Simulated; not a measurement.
# Scatterers in a Ga chain started as a zigzag

Wanted: T(E), conductance and thermopower of the chain with each of a few defects.

Program: an electronic-structure code. Level of theory: DFT PBE, plane waves, PAW; relaxation of a chain's period, in the first sound run; inputs show where later runs differ. Results are calculated unless marked as measured.

This is a report of a sequence of runs, with most program output left out.

## (1) Set-up

The cell holds 2 atoms: 2 Ga. Its edges and angles: a = 9.000 Å, b = 7.500 Å, c = 4.093 Å, α = 90.0°, β = 90.0°, γ = 90.0°. Vacuum lies along a and b. The structure's axis is c.

## (2) Relaxation of atoms and period

Band widths follow the bond lengths, so the chain is relaxed first. The atoms and the third cell vector are free; the box across stays fixed as vacuum. Moments are seeded so that a magnetic state can form if it lies lower. A Fermi-Dirac smearing is set since the result may be a metal. The pressure printed is a third of the stress's trace over the whole box, vacuum included; only the stress along the axis is relaxed.

Contents of input.yaml:

```yaml
crystal:
  lattice:
    - [9.0, 0.0, 0.0]
    - [0.0, 7.5, 0.0]
    - [0.0, 0.0, 4.0933450405]
  atoms:
    - { symbol: Ga, position: [0.439542495, 0.5, 0.0], spin: 0.5 }
    - { symbol: Ga, position: [0.560457505, 0.5, 0.5], spin: 0.5 }
magnetization:
  spin_polarized: true
kpoints:
  mp_grid: { grid: [1, 1, 20] }
scf:
  occupations: { method: fermi_dirac, width: 0.05 }
hamiltonian:
  xc: pbe
relax:
  cell: { fix: [a, b, alpha, beta, gamma] }
  max_steps: 60
```

Run with:

```
dft run input.yaml --threads 4 --pin off --max-ram 8192MiB --backend cpu --events-out ev --progress --plain --runs-dir out
```

Elapsed: 86 s, on 4 threads of Intel Xeon Platinum 8259CL at 2.50GHz (Skylake/Cascade Lake), shared host; peak memory 0.63 GiB; 5 min of CPU time.

Relaxation path:

```tsv
step	energy less that of the first step (eV)	largest force component (eV/Å)	pressure (GPa)	volume (Å³)
1	0.0000	0.8153	0.95	276.30
2	-0.0941	0.4647	0.56	281.97
3	-0.1516	0.0109	0.06	288.88
4	-0.1525	0.0221	0.05	287.13
5	-0.1567	0.0640	0.01	284.57
6	-0.1708	0.0436	-0.07	281.10
7	-0.1872	0.0440	-0.06	276.01
8	-0.2564	0.0597	-0.15	262.52
9	-0.3404	0.1006	-0.25	249.05
10	-0.4282	0.2401	-0.38	235.62
11	-0.5188	0.2875	-0.09	222.14
12	-0.6538	0.3671	-0.17	208.42
13	-0.8881	0.3680	-0.30	194.94
14	-1.1251	0.2915	-0.38	181.46
15	-1.2057	0.0647	-0.35	167.98
16	-1.0712	0.2459	1.61	154.51
17	-1.2163	0.0666	-0.36	166.35
18	-1.1605	0.5930	1.15	159.58
19	-1.2236	0.0496	-0.07	163.72
20	-1.2239	0.0155	-0.06	164.00
21	-1.2240	0.0023	-0.07	163.95
22*	-1.2220	0.0022	-0.08	163.95
```

Relaxation steps marked * repeat the geometry before them on a plane-wave basis chosen anew for their cell, so energy and pressure can jump there. Relaxation steps 16, 18 were tried and not accepted.

Forces are held to the 8 operations that the run works with; a distortion that breaks them can't arise in this run.

```tsv
cell as run	before	after	change
c (Å)	4.093	2.429	-40.7 %
```

The atoms that moved most (Å, along periodic axes as changes of fractional coordinates times the final cell, across vacuum about the mean position):

```tsv
atom	dx	dy	dz	length
Ga1	-0.698	0.000	0.000	0.698
Ga2	0.698	0.000	0.000	0.698
```

The relaxed structure:

```cif
data_structure
_symmetry_space_group_name_H-M 'P 1'
_symmetry_Int_Tables_number 1
_cell_length_a 9.0000
_cell_length_b 7.5000
_cell_length_c 2.4289
_cell_angle_alpha 90.000
_cell_angle_beta 90.000
_cell_angle_gamma 90.000
_cell_volume 163.95
loop_
_atom_site_label
_atom_site_type_symbol
_atom_site_fract_x
_atom_site_fract_y
_atom_site_fract_z
_atom_site_occupancy
Ga1 Ga 0.36202 0.50000 0.00000 1
Ga2 Ga 0.63798 0.50000 0.50000 1
```

This step gave:

```
energy at zero smearing    : -7564.6810 eV
cell length along the wire : 2.429 Å
```

The cell's length comes to 2.429 Å with no moment. That is -41 % against the start, more than a small adjustment.

## (3) The wire at its relaxed period

This step: DFT PBE, plane waves, PAW; channels and complex bands of a perfect chain.

At the relaxed period the Bloch states of the perfect chain are found at each energy: those that move forward count the open channels, and those that decay describe how a disturbance dies away inside the wire itself. An energy step of 0.035 eV is under the 0.039 eV that the program asks for its thermal average at 300 K.

Contents of input.yaml:

```yaml
crystal:
  lattice:
    - [9.0, 0.0, 0.0]
    - [0.0, 7.5, 0.0]
    - [0.0, 0.0, 2.4289299336]
  atoms:
    - { symbol: Ga, position: [0.362015074, 0.5, 0.0] }
    - { symbol: Ga, position: [0.637984926, 0.5, 0.5] }
kpoints:
  mp_grid: { grid: [1, 1, 33] }
scf:
  occupations: { method: fermi_dirac, width: 0.05 }
hamiltonian:
  xc: pbe
output:
  transmission:
    e_range: [-2, 2]
    de: 0.035
    kmesh: [1, 1]
    reduced_basis: true
    leads: [[0, 0]]
```

Wall time 25 s (4 threads); peak memory 0.71 GiB; 86 s of CPU time.

Numbers from this step:

- energy at zero smearing: -7564.6577 eV
- channels at the energy nearest the Fermi level, one spin: 4
- conductance of the lead as this run defines it: 4.000 G₀
- band gap: 0 eV

Open channels of the lead, one spin against energy, zero at the Fermi level:

energy (eV), open channels of the lead, one spin and a bar:
```
   -2.000       2.00 ############
   -1.790       2.00 ############
   -1.615       2.00 ############
   -1.405       0.00 
   -1.195       2.00 ############
   -0.985       2.00 ############
   -0.810       2.00 ############
   -0.600       2.00 ############
   -0.390       4.00 ########################
   -0.215       4.00 ########################
   -0.005       4.00 ########################
    0.205       4.00 ########################
    0.415       4.00 ########################
    0.590       4.00 ########################
    0.800       4.00 ########################
    1.010       4.00 ########################
    1.185       5.00 ##############################
    1.395       5.00 ##############################
    1.605       5.00 ##############################
    1.815       5.00 ##############################
```

The slowest values at each energy, most degenerate partners merged, listed up to 1.5 1/Å. The Im kz of the slowest decaying states by energy, zero at the Fermi level:

```tsv
energy (eV)	decay 1 (Å⁻¹)	decay 2 (Å⁻¹)	decay 3 (Å⁻¹)	decay 4 (Å⁻¹)
-2.000	0.407	0.426	0.834	1.17
-1.790	0.344	0.364	0.807	1.15
-1.615	0.280	0.303	0.784	1.13
-1.405	0.0232	0.173	0.205	0.754
-1.195	0.0418	0.723	1.07	1.14
-0.985	0.0454	0.690	1.05	1.12
-0.810	0.0408	0.660	1.03	1.10
-0.600	0.0208	0.624	0.997	1.07
-0.390	0.584	0.969	1.05	1.12
-0.215	0.548	0.944	1.03	1.10
-0.005	0.502	0.914	1.00	1.08
0.205	0.451	0.882	0.978	1.05
0.415	0.392	0.850	0.951	1.02
0.590	0.335	0.822	0.928	1.00
0.800	0.249	0.786	0.899	0.975
1.010	0.108	0.750	0.869	0.947
1.185	0.718	0.842	0.922	1.02
1.395	0.677	0.810	0.893	0.995
1.605	0.635	0.775	0.862	0.967
1.815	0.589	0.739	0.830	0.938
```

By hand: the program gives 4.5915 × 10^14 S/m² over the cell's cross-section of 67.50 Å² = 6.750 × 10^-19 m², so one cell conducts 3.099 × 10^-4 S. Divided by G0 = 2e²/h = 7.748 × 10^-5 S this is 4.00 G0, a resistance of 3.23 kΩ.

At the computed energy nearest the Fermi level there are 4 channels a spin, and the thermal average gives 4.00 G₀.

## (4) Relaxing the junction

This step: DFT PBE, plane waves, PAW; relaxation of a junction in a chain, ends held.

System of this step: Ga chain started as a zigzag, Cl placed at the side, top site. The cell holds 17 atoms: 16 Ga and 1 Cl. Its edges and angles: a = 9.000 Å, b = 7.500 Å, c = 19.431 Å, α = 90.0°, β = 90.0°, γ = 90.0°. Regions: held atoms, 12 atoms (12 Ga); free atoms, 5 atoms (4 Ga and 1 Cl). Vacuum lies along a and b. The structure's axis is c.

5 atoms at the defect are free to relax, while 12 stay where the perfect chain has them, so that the ends still repeat as a lead.

Contents of input.yaml:

```yaml
crystal:
  lattice:
    - [9.0, 0.0, 0.0]
    - [0.0, 7.5, 0.0]
    - [0.0, 0.0, 19.4314394685]
  atoms:
    - { symbol: Ga, position: [0.362015074, 0.5, 0.0] }
    - { symbol: Ga, position: [0.637984926, 0.5, 0.0625] }
    - { symbol: Ga, position: [0.362015074, 0.5, 0.125] }
    - { symbol: Ga, position: [0.637984926, 0.5, 0.1875] }
    - { symbol: Ga, position: [0.362015074, 0.5, 0.25] }
    - { symbol: Ga, position: [0.637984926, 0.5, 0.3125] }
    - { symbol: Ga, position: [0.362015074, 0.5, 0.375] }
    - { symbol: Ga, position: [0.637984926, 0.5, 0.4375] }
    - { symbol: Ga, position: [0.362015074, 0.5, 0.5] }
    - { symbol: Ga, position: [0.637984926, 0.5, 0.5625] }
    - { symbol: Ga, position: [0.362015074, 0.5, 0.625] }
    - { symbol: Ga, position: [0.637984926, 0.5, 0.6875] }
    - { symbol: Ga, position: [0.362015074, 0.5, 0.75] }
    - { symbol: Ga, position: [0.637984926, 0.5, 0.8125] }
    - { symbol: Ga, position: [0.362015074, 0.5, 0.875] }
    - { symbol: Ga, position: [0.637984926, 0.5, 0.9375] }
    - { symbol: Cl, position: [0.362015074, 0.789706667, 0.5] }
kpoints:
  mp_grid: { grid: [1, 1, 4] }
scf:
  occupations: { method: fermi_dirac, width: 0.05 }
hamiltonian:
  xc: pbe
relax:
  constraints: [{ sites: [0, 1, 2, 3, 4, 5, 10, 11, 12, 13, 14, 15] }]
  f_tol: 0.03
  max_steps: 40
```

Elapsed: 2.3 min, on 4 threads; peak memory 2.1 GiB.

This run has no spin polarisation although its electron count is odd.

Step by step:

```tsv
step	energy less that of the first step (eV)	largest force component (eV/Å)
1	0.0000	1.8478
2	-0.2143	0.6018
3	-0.2804	0.1518
4	-0.3256	0.2024
5	-0.3632	0.1410
6	-0.4098	0.2200
7	-0.4949	0.2036
8	-0.5696	0.2119
9	-0.6551	0.2728
10	-0.7102	0.1320
11	-0.7410	0.0589
12	-0.7514	0.0703
13	-0.7577	0.0416
14	-0.7629	0.0443
15	-0.7651	0.0227
16	-0.7659	0.0117
```

The atoms that moved most (Å):

```tsv
atom	dx	dy	dz	length
Ga9	-1.242	0.438	0.041	1.318
Cl17	-1.157	0.564	0.049	1.287
Ga8	-0.111	0.785	0.066	0.796
Ga10	-0.241	-0.613	-0.089	0.664
Ga7	0.049	0.135	0.087	0.168
```

Final coordinates:

```cif
data_structure
_symmetry_space_group_name_H-M 'P 1'
_symmetry_Int_Tables_number 1
_cell_length_a 9.0000
_cell_length_b 7.5000
_cell_length_c 19.4314
_cell_angle_alpha 90.000
_cell_angle_beta 90.000
_cell_angle_gamma 90.000
_cell_volume 1311.62
loop_
_atom_site_label
_atom_site_type_symbol
_atom_site_fract_x
_atom_site_fract_y
_atom_site_fract_z
_atom_site_occupancy
Ga1 Ga 0.36202 0.50000 0.00000 1
Ga2 Ga 0.63798 0.50000 0.06250 1
Ga3 Ga 0.36202 0.50000 0.12500 1
Ga4 Ga 0.63798 0.50000 0.18750 1
Ga5 Ga 0.36202 0.50000 0.25000 1
Ga6 Ga 0.63798 0.50000 0.31250 1
Ga7 Ga 0.36750 0.51797 0.37949 1
Ga8 Ga 0.62563 0.60466 0.44088 1
Ga9 Ga 0.22400 0.55835 0.50209 1
Ga10 Ga 0.61119 0.41830 0.55791 1
Ga11 Ga 0.36202 0.50000 0.62500 1
Ga12 Ga 0.63798 0.50000 0.68750 1
Ga13 Ga 0.36202 0.50000 0.75000 1
Ga14 Ga 0.63798 0.50000 0.81250 1
Ga15 Ga 0.36202 0.50000 0.87500 1
Ga16 Ga 0.63798 0.50000 0.93750 1
Cl17 Cl 0.23351 0.86485 0.50250 1
```

Numbers from this step:

```
energy at zero smearing : -61599.0562 eV
```

The largest force component on a free atom ends at 0.012 eV/Å, under the limit of 0.03. Cl ends nearest to Ga at 2.30 Å. 3 atoms of the wire itself, hydrogen apart, moved by over 0.45 Å, up to 1.32 Å.

(Continued in part 2 of 2.)

[Logs are printed without paths, hosts, clocks, repeated set-up lines and the standing remarks that a program may print on its own settings, such as how far it seeks lower states.]

[Hosts, paths, dates, database ids (printed as entryN), source tags and the programs' standing remarks are cut or masked in the printed files.]
